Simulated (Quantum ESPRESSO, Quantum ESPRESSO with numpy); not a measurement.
## BeCdO2 (invented, CuAu-ordered zincblende type): polar coupling, polarons and model mobilities

Wanted: Fröhlich constants, polaron energies and a first estimate of mobilities in BeCdO2 (invented, CuAu-ordered zincblende type). The cell was relaxed beforehand at this level; its volume lies 6.6 % under that of the starting entry.

Program: Quantum ESPRESSO 7.5. Level of theory: DFT PBE, scalar-relativistic, plane waves, GBRV ultrasoft pseudopotentials. Results are calculated unless marked as measured.

## (1) Starting point

The structure is tetragonal, space group P-4m2 (No. 115). Conventional cell: a = 3.015 Å, b = 3.015 Å, c = 4.870 Å, α = 90.00°, β = 90.00°, γ = 90.00°. Nearest to Be lie 4 O at 1.72 Å. Nearest to Cd lie 4 O at 2.20 Å. Nearest to O lie 2 Be at 1.72 Å and 2 Cd at 2.20 Å. Farther neighbours and most contacts between anions are not listed.

## (2) Ground state

The self-consistent density of the unstrained cell, on which its band runs build.

scf.in reads:

```
 &control
    calculation='scf',
    prefix='x',
    outdir='./tmp',
    pseudo_dir='./pseudo',
    tprnfor=.true.,
    tstress=.true.,
 /
 &system
    ibrav=0,
    nat=4,
    ntyp=3,
    ecutwfc=45.0,
    ecutrho=270.0,
    occupations='fixed',
    nbnd=16,
 /
 &electrons
    conv_thr=1.0d-12,
    mixing_beta=0.7,
    electron_maxstep=100,
 /
ATOMIC_SPECIES
 Be      9.0122  Be.upf
 Cd    112.4140  Cd.upf
 O      15.9990  O.upf
CELL_PARAMETERS angstrom
     3.014934969    0.000000000    0.000000000
     0.000000000    3.014934969    0.000000000
     0.000000000    0.000000000    4.869757661
ATOMIC_POSITIONS crystal
 Be     0.000000000   0.000000000   0.000000000
 Cd     0.500000000   0.500000000   0.500000000
 O      0.000000000   0.500000000   0.171344357
 O      0.500000000   0.000000000   0.828655643
K_POINTS automatic
 8 8 6 0 0 0
```

Launch:

```
> OMP_NUM_THREADS=1 mpirun -n 4 pw.x -nk 4 -in scf.in > scf.out
```

The log of the run:

```text
Program PWSCF v.7.5

     This program is part of the open-source Quantum ESPRESSO suite
     for quantum simulation of materials; please cite
         "P. Giannozzi et al., J. Phys.:Condens. Matter 21 395502 (2009);
         "P. Giannozzi et al., J. Phys.:Condens. Matter 29 465901 (2017);
         "P. Giannozzi et al., J. Chem. Phys. 152 154105 (2020);
     in publications or presentations arising from this work. More details at

     Message from routine setup:
[...]
Computing stress (Cartesian axis) and pressure

     negative rho (up, down):  2.226E-02 0.000E+00
          total   stress  (Ry/bohr**3)                   (kbar)     P=        3.00
   0.00002485  -0.00000000   0.00000000            3.66       -0.00        0.00
  -0.00000000   0.00002485   0.00000000           -0.00        3.66        0.00
   0.00000000   0.00000000   0.00001155            0.00        0.00        1.70

     Writing all to output data dir ./tmp/x.save/ :
     XML data file, charge density, pseudopotentials, collected wavefunctions

   JOB DONE.
[key lines of the parts left out:]
!    total energy              =    -207.76211688 Ry
convergence has been achieved in  14 iterations
```

The job ended after 8.2 s (4 MPI ranks of Arm Neoverse V2, shared host; peak memory 0.09 GiB).

Numbers from this step:

* free energy: -2826.7476 eV
* energy per atom: -706.6869 eV
* volume per atom: 11.07 Å³
* pressure: 0.3007 GPa
* gap on the ground-state mesh: 0.8961 eV

At this level the gap is 0.90 eV on the k-mesh of the self-consistent run, which can miss the band edges.

## (3) Curvature at the band edges

The curvature is taken from levels at small steps around each extremum, in 13 directions and at two step lengths.

bands.in reads:

```
 &control
  verbosity = 'high'
    calculation='bands',
    prefix='x',
    outdir='./tmp',
    pseudo_dir='./pseudo',
 /
 &system
  nbnd = 24
    ibrav=0,
    nat=4,
    ntyp=3,
    ecutwfc=45.0,
    ecutrho=270.0,
    occupations='fixed',
 /
 &electrons
  diago_full_acc = .true.
  diago_thr_init = 1.0d-9
    conv_thr=1.0d-12,
    mixing_beta=0.7,
    electron_maxstep=100,
 /
ATOMIC_SPECIES
 Be      9.0122  Be.upf
 Cd    112.4140  Cd.upf
 O      15.9990  O.upf
CELL_PARAMETERS angstrom
     3.014934969    0.000000000    0.000000000
     0.000000000    3.014934969    0.000000000
     0.000000000    0.000000000    4.869757661
ATOMIC_POSITIONS crystal
 Be     0.000000000   0.000000000   0.000000000
 Cd     0.500000000   0.500000000   0.500000000
 O      0.000000000   0.500000000   0.171344357
 O      0.500000000   0.000000000   0.828655643
K_POINTS crystal
 159
   0.000000000  0.000000000  0.000000000 1
   0.003838734  0.000000000  0.000000000 1
   0.000000000  0.003838734  0.000000000 1
   0.000000000  0.000000000  0.006200368 1
   0.002714395  0.002714395  0.000000000 1
   0.002714395 -0.002714395  0.000000000 1
   0.002714395  0.000000000  0.004384322 1
   0.002714395  0.000000000 -0.004384322 1
      [... 151 more points cut here ...]
```

Launch:

```
> OMP_NUM_THREADS=1 mpirun -n 4 pw.x -nk 4 -in bands.in > bands.out
```

The log of the run:

```text
[banner, memory and clock lines left out]
Program PWSCF v.7.5

     Atomic positions and unit cell read from directory:
     ./tmp/x.save/

     Message from routine setup:
     using ibrav=0 with symmetry is DISCOURAGED, use correct ibrav instead

     G-vector sticks info

     bravais-lattice index     =            0
     lattice parameter (alat)  =       5.6974  a.u.
     unit-cell volume          =     298.7169 (a.u.)^3
     number of atoms/cell      =            4
     number of atomic types    =            3
     number of electrons       =        28.00
[...]
18.6485  20.8884  21.0277  21.2172  21.2172  23.1493  23.1493  25.9635

          k = 0.0038 0.0000 0.0000 (  1511 PWs)   bands (ev):

[...]
k = 0.0000 0.0038 0.0000 (  1511 PWs)   bands (ev):

[...]
k = 0.0000 0.0000 0.0038 (  1515 PWs)   bands (ev):

[...]
[... levels at further points cut ...]
          k = 0.2640 0.2197-0.3317 (  1527 PWs)   bands (ev):

[...]
2.8493   4.0277   5.1372   5.6667   6.1195   7.5391  11.3045  15.5481
    17.2386  18.3470  18.7509  20.4296  21.9015  22.4280  25.5245  25.8232

     XML data file, pseudopotentials, collected wavefunctions
```

Wall time 16 s (4 MPI ranks); peak memory 0.09 GiB.

This step gave:

```yaml
gap: 0.8961 eV
least_direct_gap_at_the_extrema: 0.8961 eV
```

Principal masses from central differences at 0.008 and 0.03 1/Å; none where several bands meet, where no mass tensor could be fitted or where the gap at the point is too small for a parabola; 0.04 and 0.08 1/Å away from Γ, extrapolated to zero step, since the plane-wave count jumps with k. Band extrema:

```csv
band,point,k1,k2,k3,valleys in the zone,degeneracy,E - E_VBM (eV),direct gap there (eV),m1 (m_e),m2 (m_e),m3 (m_e),DOS mass of one valley (m_e),conductivity mass (m_e),non-parabolicity (1/eV)
conduction,Γ,0,0,0,1,1,0.8961,0.8961,0.192,0.192,0.286,0.219,0.216,-
valence,Γ,0,0,0,1,2,0,0.8961,-,-,-,-,-,-
valence,"(0.24,0.24,-0.5)",0.2418,0.2419,-0.5,4,1,-0.1595,3.765,1.15,4.63,4.63,2.91,2.3,-
```

The refined gap is 0.896 eV, within a few meV of the value on the ground-state mesh.

## (4) Deformation potentials

Levels of different cells share no zero. Differences between bands need none; single edges are taken against the potential at the nuclei and a deep semicore band.

This step: DFT PBE, scalar-relativistic, plane waves, GBRV ultrasoft pseudopotentials (Quantum ESPRESSO with numpy post-processing).

This step gave:

| Property | Result |
| --- | --- |
| modulus for uniform scaling (Voigt) | 141.1 GPa |
| conduction volume potential | 2.517 eV, from the deepest semicore band |
| valence volume potential | 4.317 eV, from the deepest semicore band |
| longitudinal constants | 224, 224, 246.3 GPa, along x, y and z of the run's Cartesian frame, ions relaxed |
| effective acoustic potentials | 2.92, 4.48 eV, electrons and holes, as the scattering model takes them: the volume part, with a shear part where a uniaxial potential or b and d were obtained; below cubic symmetry the r.m.s. over the strain directions that were run, each counted once |
| bulk modulus | 136 GPa |
| volume deformation potential of the gap | -1.8 eV, dE_gap/dlnV |
| pressure coefficient of the gap | 10.7 meV/GPa |

Central differences at +-0.01; hydro per unit volume strain; mean over a degenerate set; potential at the nuclei: smooth potential under a Gaussian of 0.2 Å, mean over atoms; neither reference gives absolute potentials. Deformation, by row:

```csv
strain,band,point,kx (Å⁻¹),ky (Å⁻¹),kz (Å⁻¹),"dE/d(strain), from the electrostatic potential at the nuclei (eV)",the same from the deepest semicore band (eV),lowest branch less the mean (eV),highest branch less the mean (eV)
hydro,conduction,Γ,0,0,0,-1.344,2.517,-,-
hydro,valence,Γ,0,0,0,0.456,4.317,0,0
xx,conduction,Γ,0,0,0,-0.873,4.085,-,-
xx,valence,Γ,0,0,0,0.313,5.271,-2.562,2.562
zz,conduction,Γ,0,0,0,-2.291,-0.628,-,-
zz,valence,Γ,0,0,0,0.74,2.403,0,0
```

One per cent more volume, by uniform scaling, moves the gap of 0.90 eV by -18 meV.

## (5) Linear response at Γ

The response to fields and displacements at Γ gives ε∞, the Born charges and the optical modes.

This step: DFT PBE, scalar-relativistic, plane waves, GBRV ultrasoft pseudopotentials (Quantum ESPRESSO 7.5).

ph.in reads:

```
phonons
 &inputph
    prefix='x',
    outdir='./tmp',
    fildyn='g.dyn',
    tr2_ph=1.0d-16,
    epsil=.true.,
 /
0.000000000 0.000000000 0.000000000
```

scf.in is that of step 2.

Launch:

```
> OMP_NUM_THREADS=1 mpirun -n 4 ph.x -nk 4 -in ph.in > ph.out
```

The log of the run:

```text
[banner, memory and clock lines left out]
Program PHONON v.7.5

     ./tmp/x.save/

     IMPORTANT: XC functional enforced from input :
     Exchange-correlation= PBE
                           (   1   4   3   4   0   0   0)
     Any further DFT definition will be discarded
     Please, verify this is what you really want

     G-vector sticks info

     Check: negative core charge=   -0.000002

     negative rho (up, down):  2.226E-02 0.000E+00
     Reading collected, re-writing distributed wavefunctions in ./tmp/

     Number and degeneracy of irreps per q-point
[...]
**************************************************************************

     Mode symmetry, D_2d (-42m) point group:

     freq (   1-   1) =         14.7  [cm-1]   --> B_2  X_3  W_2   I+R
     freq (   2-   3) =         17.5  [cm-1]   --> E    X_5  W_3   I+R
     freq (   4-   5) =        160.5  [cm-1]   --> E    X_5  W_3   I+R
     freq (   6-   6) =        384.0  [cm-1]   --> B_2  X_3  W_2   I+R
     freq (   7-   8) =        432.0  [cm-1]   --> E    X_5  W_3   I+R
     freq (   9-  10) =        496.6  [cm-1]   --> E    X_5  W_3   I+R
     freq (  11-  11) =        568.7  [cm-1]   --> A_1  X_1  W_1   R
     freq (  12-  12) =        682.7  [cm-1]   --> B_2  X_3  W_2   I+R
```

Elapsed: 5 min, on 4 MPI ranks; peak memory 0.18 GiB.

ε∞:

```
5.51 0.00 0.00
0.00 5.51 0.00
0.00 0.00 5.30
```

Born charge (rows field, columns displacement), before the sum rule (e), principal values of the symmetric part by kind of site:

```csv
atom,atoms with these values,low,middle,high,mean
Be1,1,1.94,2.05,2.05,2.01
Cd2,1,2.15,2.15,2.29,2.20
O3,2,-2.26,-2.11,-1.95,-2.11
```

In full for O3:

```
-1.95  0.00  0.00
 0.00 -2.26  0.00
 0.00  0.00 -2.11
```

Normalised displacements of the dynamical-matrix file; no sum rule. Modes at Γ, with each element's share of the kinetic energy:

```csv
mode,frequency (cm⁻¹),symmetry,Be %,Cd %,O %
1,14.7,B_2 X_3 W_2 I+R,6,73,21
2,17.5,E X_5 W_3 I+R,5,75,20
3,17.5,E X_5 W_3 I+R,5,75,20
4,160.5,E X_5 W_3 I+R,18,23,59
5,160.5,E X_5 W_3 I+R,18,23,59
6,384.0,B_2 X_3 W_2 I+R,7,26,67
7,432.0,E X_5 W_3 I+R,0,2,98
8,432.0,E X_5 W_3 I+R,0,2,98
9,496.6,E X_5 W_3 I+R,77,0,23
10,496.6,E X_5 W_3 I+R,77,0,23
11,568.7,A_1 X_1 W_1 R,0,0,100
12,682.7,B_2 X_3 W_2 I+R,87,1,13
```

Displacements in mode 1 (14.7 cm⁻¹), the largest set to 1:
```
Be1 0.00 0.00 0.99
Cd2 0.00 0.00 1.00
O3  0.00 0.00 1.00
O4  0.00 0.00 1.00
```

Displacements in mode 4 (160.5 cm⁻¹), the largest set to 1:
```
Be1 -0.22  0.83  0.00
Cd2  0.07 -0.27  0.00
O3  -0.14  1.00  0.00
O4  -0.27  0.51  0.00
```

The three lowest modes stand at up to 18 cm⁻¹ in size, where pure translations would give zero.

## (6) dynmat.x

The dynamical matrix is diagonalised with the sum rule, and the modes' dipoles give the ionic part of the static constant.

dynmat.in reads:

```
 &input
    fildyn='g.dyn',
    asr='simple',
    fileig='dynmat.eig',
    lperm=.true.,
 /
```

Launch:

```
> dynmat.x -in dynmat.in > dynmat.out
```

The log of the run:

```text
[banner, memory and clock lines left out]
Program DYNMAT v.7.5

     Reading Dynamical Matrix from file g.dyn
     ...Force constants read
     ...epsilon and Z* read
     A direction for q was not specified:TO-LO splitting will be absent

     Polarizability (A^3 units)
     multiply by 0.403293 for Clausius-Mossotti correction
        15.874943    0.000000    0.000000
        -0.000000   15.874943    0.000000
         0.000000    0.000000   15.157035

     IR activities are in (D/A)^2/amu units

# mode   [cm-1]    [THz]      IR
    1     -0.00   -0.0000    0.0000
[...]
freq (    8) =      12.956998 [THz] =     432.198940 [cm-1]
[...]
freq (    9) =      14.745558 [THz] =     491.858855 [cm-1]
[...]
freq (   10) =      14.745558 [THz] =     491.858855 [cm-1]
[...]
freq (   11) =      17.049225 [THz] =     568.700927 [cm-1]
[...]
freq (   12) =      20.391053 [THz] =     680.172306 [cm-1]
[...]
( -0.000000   0.000000    -0.000000   0.000000     0.196569   0.000000   )
 (  0.000000   0.000000     0.000000   0.000000     0.196569   0.000000   )
 **************************************************************************
```

The job ended after 0.47 s (1 thread; peak memory 0.18 GiB).

Unit eigenvectors of the mass-weighted matrix after the sum rule; no LO-TO term. The modes at Γ (shares of kinetic energy by element, %):

```csv
mode,frequency (cm⁻¹),symmetry,Be %,Cd %,O %
1,0.0,B_2 X_3 W_2 I+R,6,73,21
2,0.0,E X_5 W_3 I+R,6,73,21
3,0.0,E X_5 W_3 I+R,6,73,21
4,157.2,E X_5 W_3 I+R,19,25,56
5,157.2,E X_5 W_3 I+R,19,25,56
6,383.6,B_2 X_3 W_2 I+R,8,26,66
7,432.2,E X_5 W_3 I+R,0,2,98
8,432.2,E X_5 W_3 I+R,0,2,98
9,491.9,E X_5 W_3 I+R,76,0,24
10,491.9,E X_5 W_3 I+R,76,0,24
11,568.7,A_1 X_1 W_1 R,0,0,100
12,680.2,B_2 X_3 W_2 I+R,87,1,13
```

Displacements in mode 4 (157.2 cm⁻¹), the largest set to 1:
```
Be1  0.86 -0.41  0.00
Cd2 -0.28  0.14  0.00
O3   0.50 -0.48  0.00
O4   1.00 -0.24  0.00
```

Displacements in mode 8 (432.2 cm⁻¹), the largest set to 1:
```
Be1 -0.01  0.04  0.00
Cd2  0.02 -0.06  0.00
O3  -0.31 -0.63  0.00
O4   0.20  1.00  0.00
```

Each mode apart, no LO-TO term. Lines of the infrared spectrum (strongest = 100):

```csv
position (cm⁻¹),lines merged,label,"IR intensity, relative"
157,2,E X_5 W_3 I+R,13
384,1,B_2 X_3 W_2 I+R,16
432,2,E X_5 W_3 I+R,1.5
492,2,E X_5 W_3 I+R,100
569,1,A_1 X_1 W_1 R,0.0
680,1,B_2 X_3 W_2 I+R,39
```

ε₀ (ions relaxed, fixed cell):

```
15.34  0.00  0.00
 0.00 15.34  0.00
 0.00  0.00  9.28
```

The highest mode in this list at Γ, 680.2 cm⁻¹, is mostly motion of Be (87 % of the kinetic energy). The infrared spectrum is led by the line at 492 cm⁻¹ (E X_5 W_3 I+R), followed by 680 (B_2 X_3 W_2 I+R) and 384 (B_2 X_3 W_2 I+R).

## (7) Zone-centre modes with the field of longitudinal waves

dynmat.in reads:

```
 &input
    fildyn='g.dyn',
    asr='simple',
    fileig='dynmat.eig',
    q(1)=1.0,
    q(2)=0.0,
    q(3)=0.0,
 /
```

Launch:

```
> dynmat.x -in dynmat.in > dynmat.out
```

The log of the run:

```text
[banner, memory and clock lines left out]
Program DYNMAT v.7.5

     Reading Dynamical Matrix from file g.dyn
     ...Force constants read
     ...epsilon and Z* read

     Polarizability (A^3 units)
     multiply by 0.403293 for Clausius-Mossotti correction
        15.874943    0.000000    0.000000
        -0.000000   15.874943    0.000000
         0.000000    0.000000   15.157035

     IR activities are in (D/A)^2/amu units

# mode   [cm-1]    [THz]      IR
    1     -0.00   -0.0000    0.0000
    2     -0.00   -0.0000    0.0000
    3      0.00    0.0000    0.0000
[...]
freq (    8) =      12.979049 [THz] =     432.934484 [cm-1]
[...]
freq (    9) =      14.745558 [THz] =     491.858855 [cm-1]
[...]
freq (   10) =      17.049225 [THz] =     568.700927 [cm-1]
[...]
freq (   11) =      19.951969 [THz] =     665.526039 [cm-1]
[...]
freq (   12) =      20.391053 [THz] =     680.172306 [cm-1]
[...]
( -0.000000   0.000000     0.000000   0.000000     0.196569   0.000000   )
 ( -0.000000   0.000000    -0.000000   0.000000     0.196569   0.000000   )
 **************************************************************************
```

Elapsed: 0.47 s, on 1 thread; peak memory 0.18 GiB.

[end of part 1 of 2]

[Launcher and loader lines and one remark on files are left out of these logs.]

[Logs are printed without paths, hosts, clocks, repeated set-up lines and the standing remarks that a program may print on its own settings, such as how far it seeks lower states.]

[Hosts, paths, dates, database ids (printed as entryN), source tags and the programs' standing remarks are cut or masked in the printed files.]
